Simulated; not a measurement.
# Li2O (111) on Ti(0001): work function and capacitance, part 2 of 5

Aim: how a film of Li2O (111) changes the work function of Ti(0001), and how thick it looks to a field.

Plane-wave DFT, PBEsol, built-in PAW.

So far, work function, upper face (eV): step 2 (the bare metal) 4.63.

### 3. Film on the metal, relaxed, 25 atoms, units 1

System of this step: 1 unit of Li2O (111) on Ti(0001). The cell holds 25 atoms: 16 Ti, 6 Li and 3 O. Its edges and angles: a = 5.658 Å, b = 5.658 Å, c = 29.019 Å, α = 90.0°, β = 90.0°, γ = 120.0°. Regions: metal, 16 atoms (16 Ti); film, 9 atoms (6 Li and 3 O). Vacuum lies along c.

The structure is relaxed first, because levels and dipoles at a surface follow the positions of the outer atoms.

input.yaml reads:

```yaml
crystal:
  lattice:
    - [5.6583213099, 0.0, 0.0]
    - [-2.8291606562, 4.9002499864, 0.0]
    - [0.0, 0.0, 29.0188775256]
  atoms:
    - { symbol: Ti, position: [0.16666667, 0.33333333, 0.3101429403] }
    - { symbol: Ti, position: [0.16666667, 0.83333333, 0.3101429403] }
    - { symbol: Ti, position: [0.66666667, 0.33333333, 0.3101429403] }
    - { symbol: Ti, position: [0.66666667, 0.83333333, 0.3101429403] }
    - { symbol: Ti, position: [0.0, 0.0, 0.3936058332] }
    - { symbol: Ti, position: [0.0, 0.5, 0.3936058332] }
    - { symbol: Ti, position: [0.5, 0.0, 0.3936058332] }
    - { symbol: Ti, position: [0.5, 0.5, 0.3936058332] }
    - { symbol: Ti, position: [0.16666667, 0.33333333, 0.4770687262] }
    - { symbol: Ti, position: [0.16666667, 0.83333333, 0.4770687262] }
    - { symbol: Ti, position: [0.66666667, 0.33333333, 0.4770687262] }
    - { symbol: Ti, position: [0.66666667, 0.83333333, 0.4770687262] }
    - { symbol: Ti, position: [0.0, 0.0, 0.5605316191] }
    - { symbol: Ti, position: [0.0, 0.5, 0.5605316191] }
    - { symbol: Ti, position: [0.5, 0.0, 0.5605316191] }
    - { symbol: Ti, position: [0.5, 0.5, 0.5605316191] }
    - { symbol: Li, position: [0.1666666667, 0.3333333333, 0.6438980414] }
    - { symbol: Li, position: [0.4999999967, 3.3e-09, 0.6438980414] }
    - { symbol: Li, position: [0.8333333367, 0.6666666633, 0.6438980414] }
    - { symbol: O, position: [0.1666666667, 0.6666666733, 0.6668775506] }
    - { symbol: O, position: [0.4999999967, 0.3333333433, 0.6668775506] }
    - { symbol: O, position: [0.8333333367, 3.3e-09, 0.6668775506] }
    - { symbol: Li, position: [0.1666666667, 3.3e-09, 0.6898570597] }
    - { symbol: Li, position: [0.4999999967, 0.6666666733, 0.6898570597] }
    - { symbol: Li, position: [0.8333333367, 0.3333333333, 0.6898570597] }
kpoints:
  mp_grid: { grid: [6, 6, 1] }
hamiltonian:
  xc: pbesol
scf:
  occupations: { method: fermi_dirac, width: 0.1 }
  convergence: { dr2_threshold: 1.0e-09 }
efield:
  axis: 3
  dipole_correction: true
  ramp_position: 0.97
  ramp_width: 0.06
relax:
  f_tol: 0.01
  max_steps: 90
  constraints: [{ sites: [0, 1, 2, 3, 4, 5, 6, 7] }]
output:
  write_potential: true
  write_density: true
  volumetric_format: npy
```

Started as:

```
> dft run input.yaml --threads 4 --pin off --max-ram 12288MiB --backend cpu --events-out ev --progress --plain --runs-dir out
```

Numbers of over 12 decimals in the logs are rounded to 6 here.

What it wrote:

```text
[...]
Crystal: 25 atoms, lattice volume = 804.612 Å³
Basis set: ecut = 420 eV, 15793 PW (Γ), exchange–correlation on 80×80×400 points (8 copies of the dense FFT grid, shifted against one another)
Bands: 139, of which v1, the nominal top of the filled ones, is band 114 counted from 1 (113 counted from 0)
Symmetry: 3 space group operations
[...]
k-points: 8 of 36 (time reversal used)
[...]
SCF iter   1: F=—  HF=-42482.442339 eV  |F-HF|=—  |Δ(HF+E_count)|=         —  Δρ=1.41e-2  dr2=2.22e1  ethr=1.77e-3  p=0.183 e·Å  D=4.12e-2 V/Å  ΔV_dip=-1.20 eV  dr2_dipole=5.98e0  V_vac-E_F(+/−)=3.15/4.35 eV  ⟨swp⟩=9.2  Hψ=5143  notcnv=0
[...]
SCF iter  12: F=-42482.061221 eV  HF=-42482.061221 eV  |F-HF|=5.02e-10  |Δ(HF+E_count)|=   1.57e-8  Δρ=1.41e-7  dr2=3.00e-10  ethr=1.00e-12  p=0.376 e·Å  D=8.45e-2 V/Å  ΔV_dip=-2.45 eV  dr2_dipole=3.39e-14  V_vac-E_F(+/−)=2.15/4.60 eV  ⟨swp⟩=9.8  Hψ=6833  notcnv=0
SCF 1 converged in 12 iterations: F = -42482.061221 eV  dr2 = 3.00e-10
  Residual-converged pass: ⟨swp⟩=1.2  Hψ=1146  notcnv=0  max |occ|·‖R‖ = 6.9e-9 eV (tolerance 1.0e-8 eV)  dr2=3.00e-10  dr2_onsite=7.12e-12  max |Δocc| = 5.7e-11
[...]
relax step   1: F+E_penalty+E_count = -42482.06122111 eV  Δ(F+E_penalty+E_count) = +0.000e0 eV  max|allowed force component| = 1.989e0 eV/Å  Δτ_max = 0.0000 Å  (12 SCF iters, accepted)
[...]
SCF iter  12: F=-42482.490567 eV  HF=-42482.490567 eV  |F-HF|=1.85e-9  |Δ(HF+E_count)|=   2.52e-9  Δρ=2.32e-7  dr2=9.84e-10  ethr=1.00e-12  p=0.330 e·Å  D=7.42e-2 V/Å  ΔV_dip=-2.15 eV  dr2_dipole=2.55e-14  V_vac-E_F(+/−)=2.45/4.61 eV  ⟨swp⟩=7.4  Hψ=7319  notcnv=0
SCF 2 converged in 12 iterations: F = -42482.490567 eV  dr2 = 9.84e-10
relax step   2: F+E_penalty+E_count = -42482.49056677 eV  Δ(F+E_penalty+E_count) = -4.293e-1 eV  max|allowed force component| = 9.311e-1 eV/Å  Δτ_max = 0.1949 Å  (12 SCF iters, accepted)
[...]
SCF iter  12: F=-42482.647244 eV  HF=-42482.647244 eV  |F-HF|=7.28e-11  |Δ(HF+E_count)|=  3.35e-10  Δρ=1.57e-7  dr2=5.98e-10  ethr=1.00e-12  p=0.289 e·Å  D=6.51e-2 V/Å  ΔV_dip=-1.89 eV  dr2_dipole=5.26e-11  V_vac-E_F(+/−)=2.73/4.62 eV  ⟨swp⟩=9.6  Hψ=6631  notcnv=0
SCF 3 converged in 12 iterations: F = -42482.647244 eV  dr2 = 5.98e-10
relax step   3: F+E_penalty+E_count = -42482.64724401 eV  Δ(F+E_penalty+E_count) = -1.567e-1 eV  max|allowed force component| = 1.237e-1 eV/Å  Δτ_max = 0.1949 Å  (12 SCF iters, accepted)
[...]
relax step   4: F+E_penalty+E_count = -42482.65570602 eV  Δ(F+E_penalty+E_count) = -8.462e-3 eV  max|allowed force component| = 5.042e-2 eV/Å  Δτ_max = 0.0748 Å  (12 SCF iters, accepted)
[...]
relax step   5: F+E_penalty+E_count = -42482.66105531 eV  Δ(F+E_penalty+E_count) = -5.349e-3 eV  max|allowed force component| = 4.479e-2 eV/Å  Δτ_max = 0.0311 Å  (11 SCF iters, accepted)
[...]
relax step   6: F+E_penalty+E_count = -42482.66465257 eV  Δ(F+E_penalty+E_count) = -3.597e-3 eV  max|allowed force component| = 3.609e-2 eV/Å  Δτ_max = 0.0449 Å  (11 SCF iters, accepted)
[...]
relax step   7: F+E_penalty+E_count = -42482.66665624 eV  Δ(F+E_penalty+E_count) = -2.004e-3 eV  max|allowed force component| = 1.831e-2 eV/Å  Δτ_max = 0.0449 Å  (10 SCF iters, accepted)
[...]
relax step   8: F+E_penalty+E_count = -42482.66703674 eV  Δ(F+E_penalty+E_count) = -3.805e-4 eV  max|allowed force component| = 1.131e-2 eV/Å  Δτ_max = 0.0210 Å  (10 SCF iters, accepted)
[...]
relax step   9: F+E_penalty+E_count = -42482.66708299 eV  Δ(F+E_penalty+E_count) = -4.625e-5 eV  max|allowed force component| = 1.233e-2 eV/Å  Δτ_max = 0.0043 Å  (9 SCF iters, accepted)
SCF iter   1: F=—  HF=-42482.667321 eV  |F-HF|=—  |Δ(HF+E_count)|=         —  Δρ=1.57e-4  dr2=1.02e-3  ethr=4.00e-6  p=0.300 e·Å  D=6.74e-2 V/Å  ΔV_dip=-1.95 eV  dr2_dipole=1.15e-4  V_vac-E_F(+/−)=2.66/4.62 eV  ⟨swp⟩=2.0  Hψ=1622  notcnv=0
[...]
SCF iter   8: F=-42482.667119 eV  HF=-42482.667119 eV  |F-HF|=1.33e-9  |Δ(HF+E_count)|=   8.01e-9  Δρ=1.68e-7  dr2=3.72e-10  ethr=1.00e-12  p=0.300 e·Å  D=6.74e-2 V/Å  ΔV_dip=-1.96 eV  dr2_dipole=6.25e-12  V_vac-E_F(+/−)=2.66/4.62 eV  ⟨swp⟩=9.2  Hψ=6262  notcnv=0
SCF 10 converged in 8 iterations: F = -42482.667119 eV  dr2 = 3.72e-10
relax step  10: F+E_penalty+E_count = -42482.66711933 eV  Δ(F+E_penalty+E_count) = -3.635e-5 eV  max|allowed force component| = 5.200e-3 eV/Å  Δτ_max = 0.0026 Å  (8 SCF iters, accepted)
NSCF: frozen V_eff on 8 k-points
the search or the solves at the SCF's close seem to have found levels that the self-consistency loop had missed (the run counts 1). By its estimate they hold 3.07e-10 electrons. The energies and the density leave them out; if the run goes on with those levels, later outputs use occupations computed again with them
WARN: The output density's exchange-correlation potential varies sharply where the density is thin. Do not read a vacuum level from v_tot or v_xc, or from such a field of the output density. On a cell that repeats whose density bears no net charge and no dipole along the vacuum's axis use v_es (v_loc + v_h of the components); under efield.dipole_correction with no amplitude use v_es + v_field, which holds any externa [...]
SCF converged after 8 iterations
Free energy (F): -42482.667119 eV
[...]
Internal energy: -42481.638230 eV  (E = F + TS)
E sigma→0 (E₀):  -42482.152675 eV
Entropy (-TS):   -1.028890 eV (-41.156 meV/atom)
Fermi energy:    2.994892 eV
Dipole field:    D = 0.067406 V/Å  (p = 0.299724 e·Å, saw-weighted, corrected)
Work function:   Φ+ = 2.6620 eV   Φ− = 4.6180 eV
[...]
--- Forces (eV/Å), atoms counted from 1 ---
  atom   1  Ti     0.00000000     0.00000000     0.59845164
  atom   2  Ti     0.01740213     0.00392798     0.52457922
  atom   3  Ti    -0.00529934    -0.01703468     0.52457922
  atom   4  Ti    -0.01210280     0.01310670     0.52457922
  atom   5  Ti    -0.04130568     0.11020570    -0.44198264
  atom   6  Ti     0.11609377    -0.01933109    -0.44198264
  atom   7  Ti    -0.00000000    -0.00000000    -0.84520325
  atom   8  Ti    -0.07478810    -0.09087461    -0.44198264
  atom   9  Ti     0.00000000     0.00000000     0.00212020
  atom  10  Ti    -0.00067886     0.00021187    -0.00278868
  atom  11  Ti     0.00052292     0.00048198    -0.00278868
  atom  12  Ti     0.00015594    -0.00069385    -0.00278868
  atom  13  Ti    -0.00012906     0.00098577     0.00014098
  atom  14  Ti     0.00091823    -0.00038112     0.00014098
  atom  15  Ti    -0.00000000    -0.00000000     0.00519987
  atom  16  Ti    -0.00078917    -0.00060465     0.00014098
  atom  17  Li    -0.00000000    -0.00000000     0.00509734
  atom  18  Li    -0.00000000     0.00000000    -0.00133518
  atom  19  Li    -0.00000000    -0.00000000    -0.00494453
  atom  20  O     -0.00169371     0.00019990    -0.00004696
  atom  21  O      0.00101997     0.00136685    -0.00004696
  atom  22  O      0.00067374    -0.00156675    -0.00004696
  atom  23  Li    -0.00039223     0.00010731     0.00029385
  atom  24  Li     0.00010318    -0.00039333     0.00029385
  atom  25  Li     0.00028904     0.00028602     0.00029385
  max |Σ_I F_I| component: 2.66e-5 eV/Å
--- Band table (eV; the first three rows and the last of 8) ---
  k-point 0: bands = [... 110 lower, 3.0395, 3.0395, 3.1149, 3.3460, 3.4701, 3.6392, 3.6392, 3.7495, ... 21 higher]
  k-point 1: bands = [... 110 lower, 3.0290, 3.0442, 3.1426, 3.1803, 3.3765, 3.4764, 3.4823, 3.5777, ... 21 higher]
  k-point 2: bands = [... 110 lower, 2.8849, 2.9382, 3.0240, 3.0402, 3.0705, 3.1336, 3.1628, 3.2655, ... 21 higher]
  k-point 7: bands = [... 110 lower, 2.5767, 2.6045, 2.6087, 2.6507, 2.6864, 2.7673, 2.9548, 2.9795, ... 21 higher]
--- Relaxed structure (10 steps of the walk, 10 accepted, 0 SCFs on fresh bases) ---
  F+E_penalty+E_count = -42482.66711933 eV   max|allowed force component| = 5.200e-3 eV/Å
  atoms:
    - { symbol: Ti, position: [0.166667, 0.333333, 0.3101429403] }
    - { symbol: Ti, position: [0.166667, 0.833333, 0.3101429403] }
    - { symbol: Ti, position: [0.666667, 0.333333, 0.3101429403] }
    - { symbol: Ti, position: [0.666667, 0.833333, 0.3101429403] }
    - { symbol: Ti, position: [-6.131391690652169e-17, 2.4665574892970188e-17, 0.393606] }
    - { symbol: Ti, position: [-5.551115123125783e-17, 0.5, 0.393606] }
    - { symbol: Ti, position: [0.5, 2.4665574892970185e-17, 0.393606] }
    - { symbol: Ti, position: [0.5, 0.500000, 0.393606] }
    - { symbol: Ti, position: [0.166667, 0.333333, 0.480360] }
    - { symbol: Ti, position: [0.157901, 0.833270, 0.474927] }
    - { symbol: Ti, position: [0.675369, 0.342099, 0.474927] }
    - { symbol: Ti, position: [0.666730, 0.824631, 0.474927] }
    - { symbol: Ti, position: [-0.016040, -0.00477688, 0.557502] }
    - { symbol: Ti, position: [0.011263, 0.516040, 0.557502] }
    - { symbol: Ti, position: [0.5, 2.4665574892970185e-17, 0.544946] }
    - { symbol: Ti, position: [0.504777, 0.488737, 0.557502] }
    - { symbol: Li, position: [0.166667, 0.333333, 0.646562] }
    - { symbol: Li, position: [0.5, 9.170212908335379e-18, 0.642393] }
    - { symbol: Li, position: [0.833333, 0.666667, 0.646590] }
    - { symbol: O, position: [0.163274, 0.663176, 0.667916] }
    - { symbol: O, position: [0.499902, 0.336726, 0.667916] }
    - { symbol: O, position: [0.836824, 9.821865444064095e-5, 0.667916] }
    - { symbol: Li, position: [0.170991, -6.51102771465064e-5, 0.688207] }
    - { symbol: Li, position: [0.500065, 0.671057, 0.688207] }
    - { symbol: Li, position: [0.828943, 0.329009, 0.688207] }
```

Wall time 5.8 min (4 threads of Arm Neoverse V1, shared host); peak memory 2.5 GiB; 22 min of CPU time.

This run has no spin polarisation, although Ti can carry a moment.

Step by step:

```
step  energy less that of the first step (eV)  largest force component (eV/Å)
   1                                   0.0000                          1.9889
   2                                  -0.4293                          0.9311
   3                                  -0.5860                          0.1237
   4                                  -0.5945                          0.0504
   5                                  -0.5998                          0.0448
   6                                  -0.6034                          0.0361
   7                                  -0.6054                          0.0183
   8                                  -0.6058                          0.0113
   9                                  -0.6059                          0.0123
  10                                  -0.6059                          0.0052
```

Forces are held to the 3 operations that the run works with; a distortion that breaks them can't arise in this run.

The atoms that moved most (Å):

```
atom      dx      dy      dz  length
Ti15   0.000   0.000  -0.452   0.452
Ti14   0.018   0.079  -0.088   0.119
Ti13  -0.077  -0.023  -0.088   0.119
Ti16   0.059  -0.055  -0.088   0.119
 Ti9   0.000   0.000   0.096   0.096
Ti10  -0.049   0.000  -0.062   0.079
Ti11   0.024   0.043  -0.062   0.079
Ti12   0.025  -0.043  -0.062   0.079
```

Numbers from this step:

| Property | Result |
| --- | --- |
| energy at zero smearing | -42482.1527 eV |
| work function, upper face | 2.662 eV |
| work function, lower face | 4.618 eV |
| dipole along the normal | 0.2997 e·Å |
| step between the vacuum levels | -1.956 eV |

Running mean over 2.422 and then 2.667 Å of the planar mean; the ramp of the sawtooth is left out. Electron's electrostatic potential energy less the Fermi level against z:

z (Å), electron's electrostatic potential energy less the Fermi level (eV) and a bar from the least value:
```
      3.5       4.62 ##############################
      4.0       4.61 ##############################
      4.5       4.60 ##############################
      5.0       4.55 ##############################
      5.5       4.42 ##############################
      6.0       4.02 #############################
      6.5       3.08 ##########################
      7.0       1.46 ######################
      7.5      -0.58 #################
      8.0      -2.68 ############
      8.5      -4.59 #######
      9.0      -6.03 ####
      9.5      -6.78 ##
     10.0      -6.98 #
     10.5      -6.98 #
     11.0      -6.99 #
     11.5      -7.02 #
     12.0      -7.05 #
     12.5      -7.08 #
     13.0      -7.14 #
     13.5      -7.28 #
     14.0      -7.42 
     14.5      -7.50 
     15.0      -7.51 
     15.5      -7.33 
     16.0      -6.65 ##
     16.5      -5.50 #####
     17.0      -4.25 ########
     17.5      -3.26 ###########
     18.0      -2.55 ############
     18.5      -2.19 #############
     19.0      -2.13 #############
     19.5      -2.03 ##############
     20.0      -1.52 ###############
     20.5      -0.61 #################
     21.0       0.44 ####################
     21.5       1.40 ######################
     22.0       2.10 ########################
     22.5       2.48 #########################
     23.0       2.61 #########################
     23.5       2.64 #########################
     24.0       2.66 #########################
     24.5       2.66 #########################
     25.0       2.66 #########################
     25.5       2.66 #########################
```

The relaxation took 10 steps and lowered the energy by 0.61 eV; the largest force on the free atoms ends at 0.0052 eV/Å.

The work function is now 2.66 eV, -1.96 eV from the bare metal.

### 4. Atoms held, 25 atoms, units 1, field 0.1 V/Å

A sawtooth potential applies the field, turning back in the middle of the vacuum. With the dipole correction the typed value is the field outside the slab. The induced dipole is small, so the SCF threshold is tight.

input.yaml reads:

```yaml
crystal:
  lattice:
    - [5.6583213037, 7.0e-10, 0.0]
    - [-2.8291606525, 4.9002499914, 0.0]
    - [0.0, 0.0, 29.0188775256]
  atoms:
    - { symbol: Ti, position: [0.1666666667, 0.3333333333, 0.3101429403] }
    - { symbol: Ti, position: [0.1666666667, 0.8333333333, 0.3101429403] }
    - { symbol: Ti, position: [0.6666666667, 0.3333333333, 0.3101429403] }
    - { symbol: Ti, position: [0.6666666667, 0.8333333333, 0.3101429403] }
    - { symbol: Ti, position: [0.0, 0.0, 0.3936058332] }
    - { symbol: Ti, position: [0.0, 0.5, 0.3936058332] }
    - { symbol: Ti, position: [0.5, 0.0, 0.3936058332] }
    - { symbol: Ti, position: [0.5, 0.5, 0.3936058332] }
    - { symbol: Ti, position: [0.1666666667, 0.3333333333, 0.4803602882] }
    - { symbol: Ti, position: [0.1579006399, 0.8332696063, 0.474927338] }
    - { symbol: Ti, position: [0.6753689664, 0.3420993601, 0.474927338] }
    - { symbol: Ti, position: [0.6667303937, 0.8246310336, 0.474927338] }
    - { symbol: Ti, position: [-0.016039697, -0.0047768781, 0.5575024259] }
    - { symbol: Ti, position: [0.0112628189, 0.516039697, 0.5575024259] }
    - { symbol: Ti, position: [0.5, 0.0, 0.544946023] }
    - { symbol: Ti, position: [0.5047768781, 0.4887371811, 0.5575024259] }
    - { symbol: Li, position: [0.1666666667, 0.3333333333, 0.6465617704] }
    - { symbol: Li, position: [0.5, 0.0, 0.6423928027] }
    - { symbol: Li, position: [0.8333333333, 0.6666666667, 0.6465895018] }
    - { symbol: O, position: [0.1632743019, 0.6631760833, 0.6679157857] }
    - { symbol: O, position: [0.4999017813, 0.3367256981, 0.6679157857] }
    - { symbol: O, position: [0.8368239167, 9.82187e-05, 0.6679157857] }
    - { symbol: Li, position: [0.1709914055, -6.51103e-05, 0.6882072125] }
    - { symbol: Li, position: [0.5000651103, 0.6710565158, 0.6882072125] }
    - { symbol: Li, position: [0.8289434842, 0.3290085945, 0.6882072125] }
kpoints:
  mp_grid: { grid: [6, 6, 1] }
hamiltonian:
  xc: pbesol
scf:
  occupations: { method: fermi_dirac, width: 0.1 }
  convergence: { dr2_threshold: 1.0e-10 }
efield:
  axis: 3
  dipole_correction: true
  ramp_position: 0.9632
  ramp_width: 0.0609
  amplitude: 0.1
output:
  write_potential: true
  write_density: true
  volumetric_format: npy
```

What it wrote:

```text
[...]
Crystal: 25 atoms, lattice volume = 804.612 Å³
Basis set: ecut = 420 eV, 15793 PW (Γ)
Bands: 139, of which v1, the nominal top of the filled ones, is band 114 counted from 1 (113 counted from 0)
Symmetry: 3 space group operations
[...]
k-points: 8 of 36 (time reversal used)
[...]
SCF iter   1: F=—  HF=-42503.885342 eV  |F-HF|=—  |Δ(HF+E_count)|=         —  Δρ=7.04e-2  dr2=3.10e2  ethr=3.10e-3  p=0.220 e·Å  D=4.95e-2 V/Å  ΔV_dip=-1.44 eV  dr2_dipole=7.05e1  V_vac-E_F(+/−)=9.24/8.02 eV  ⟨swp⟩=10.6  Hψ=5489  notcnv=0
[...]
SCF iter  40: F=-42482.707955 eV  HF=-42482.707955 eV  |F-HF|=1.46e-10  |Δ(HF+E_count)|=   2.27e-9  Δρ=7.58e-8  dr2=6.37e-11  ethr=1.00e-12  p=0.516 e·Å  D=1.16e-1 V/Å  ΔV_dip=-3.37 eV  dr2_dipole=3.07e-13  V_vac-E_F(+/−)=3.31/4.02 eV  ⟨swp⟩=21.6  Hψ=6394  notcnv=0
SCF 1 converged in 40 iterations: F = -42482.707955 eV  dr2 = 6.37e-11
[...]
SCF converged after 40 iterations
Free energy (F): -42482.707955 eV
[...]
Internal energy: -42481.680123 eV  (E = F + TS)
E sigma→0 (E₀):  -42482.194039 eV
Entropy (-TS):   -1.027832 eV (-41.113 meV/atom)
Fermi energy:    2.948566 eV
Dipole field:    D = 0.115973 V/Å  (p = 0.515682 e·Å, saw-weighted, corrected)
Work function:   not extracted (applied field tilts the vacuum); planar V_es + V_field profile in the machine report
[...]
--- Band table (eV; the first three rows and the last of 8) ---
  k-point 0: bands = [... 110 lower, 2.9937, 2.9937, 3.0704, 3.3024, 3.4285, 3.5931, 3.5931, 3.7029, ... 21 higher]
  k-point 1: bands = [... 110 lower, 2.9837, 2.9985, 3.0967, 3.1367, 3.3328, 3.4305, 3.4368, 3.5314, ... 21 higher]
  k-point 2: bands = [... 110 lower, 2.8387, 2.8925, 2.9783, 2.9943, 3.0240, 3.0878, 3.1167, 3.2185, ... 21 higher]
  k-point 7: bands = [... 110 lower, 2.5303, 2.5584, 2.5632, 2.6047, 2.6404, 2.7215, 2.9089, 2.9330, ... 21 higher]
```

The job ended after 3.8 min (4 threads; peak memory 2.6 GiB).

This step gave:

```
energy at zero smearing : -42482.1940 eV
dipole along the normal : 0.5157 e·Å
```

The dipole is 0.516 e·Å.

(Continued in part 3 of 5.)

[Logs are printed without paths, hosts, clocks, repeated set-up lines and the standing remarks that a program may print on its own settings, such as how far it seeks lower states.]

[Hosts, paths, dates, database ids (printed as entryN), source tags and the programs' standing remarks are cut or masked in the printed files.]

[Maps of the electrostatic potential energy from the program leave out the sawtooth potential of an applied field or a dipole correction, so their vacuum need not be flat; planar profiles and work functions include it.]
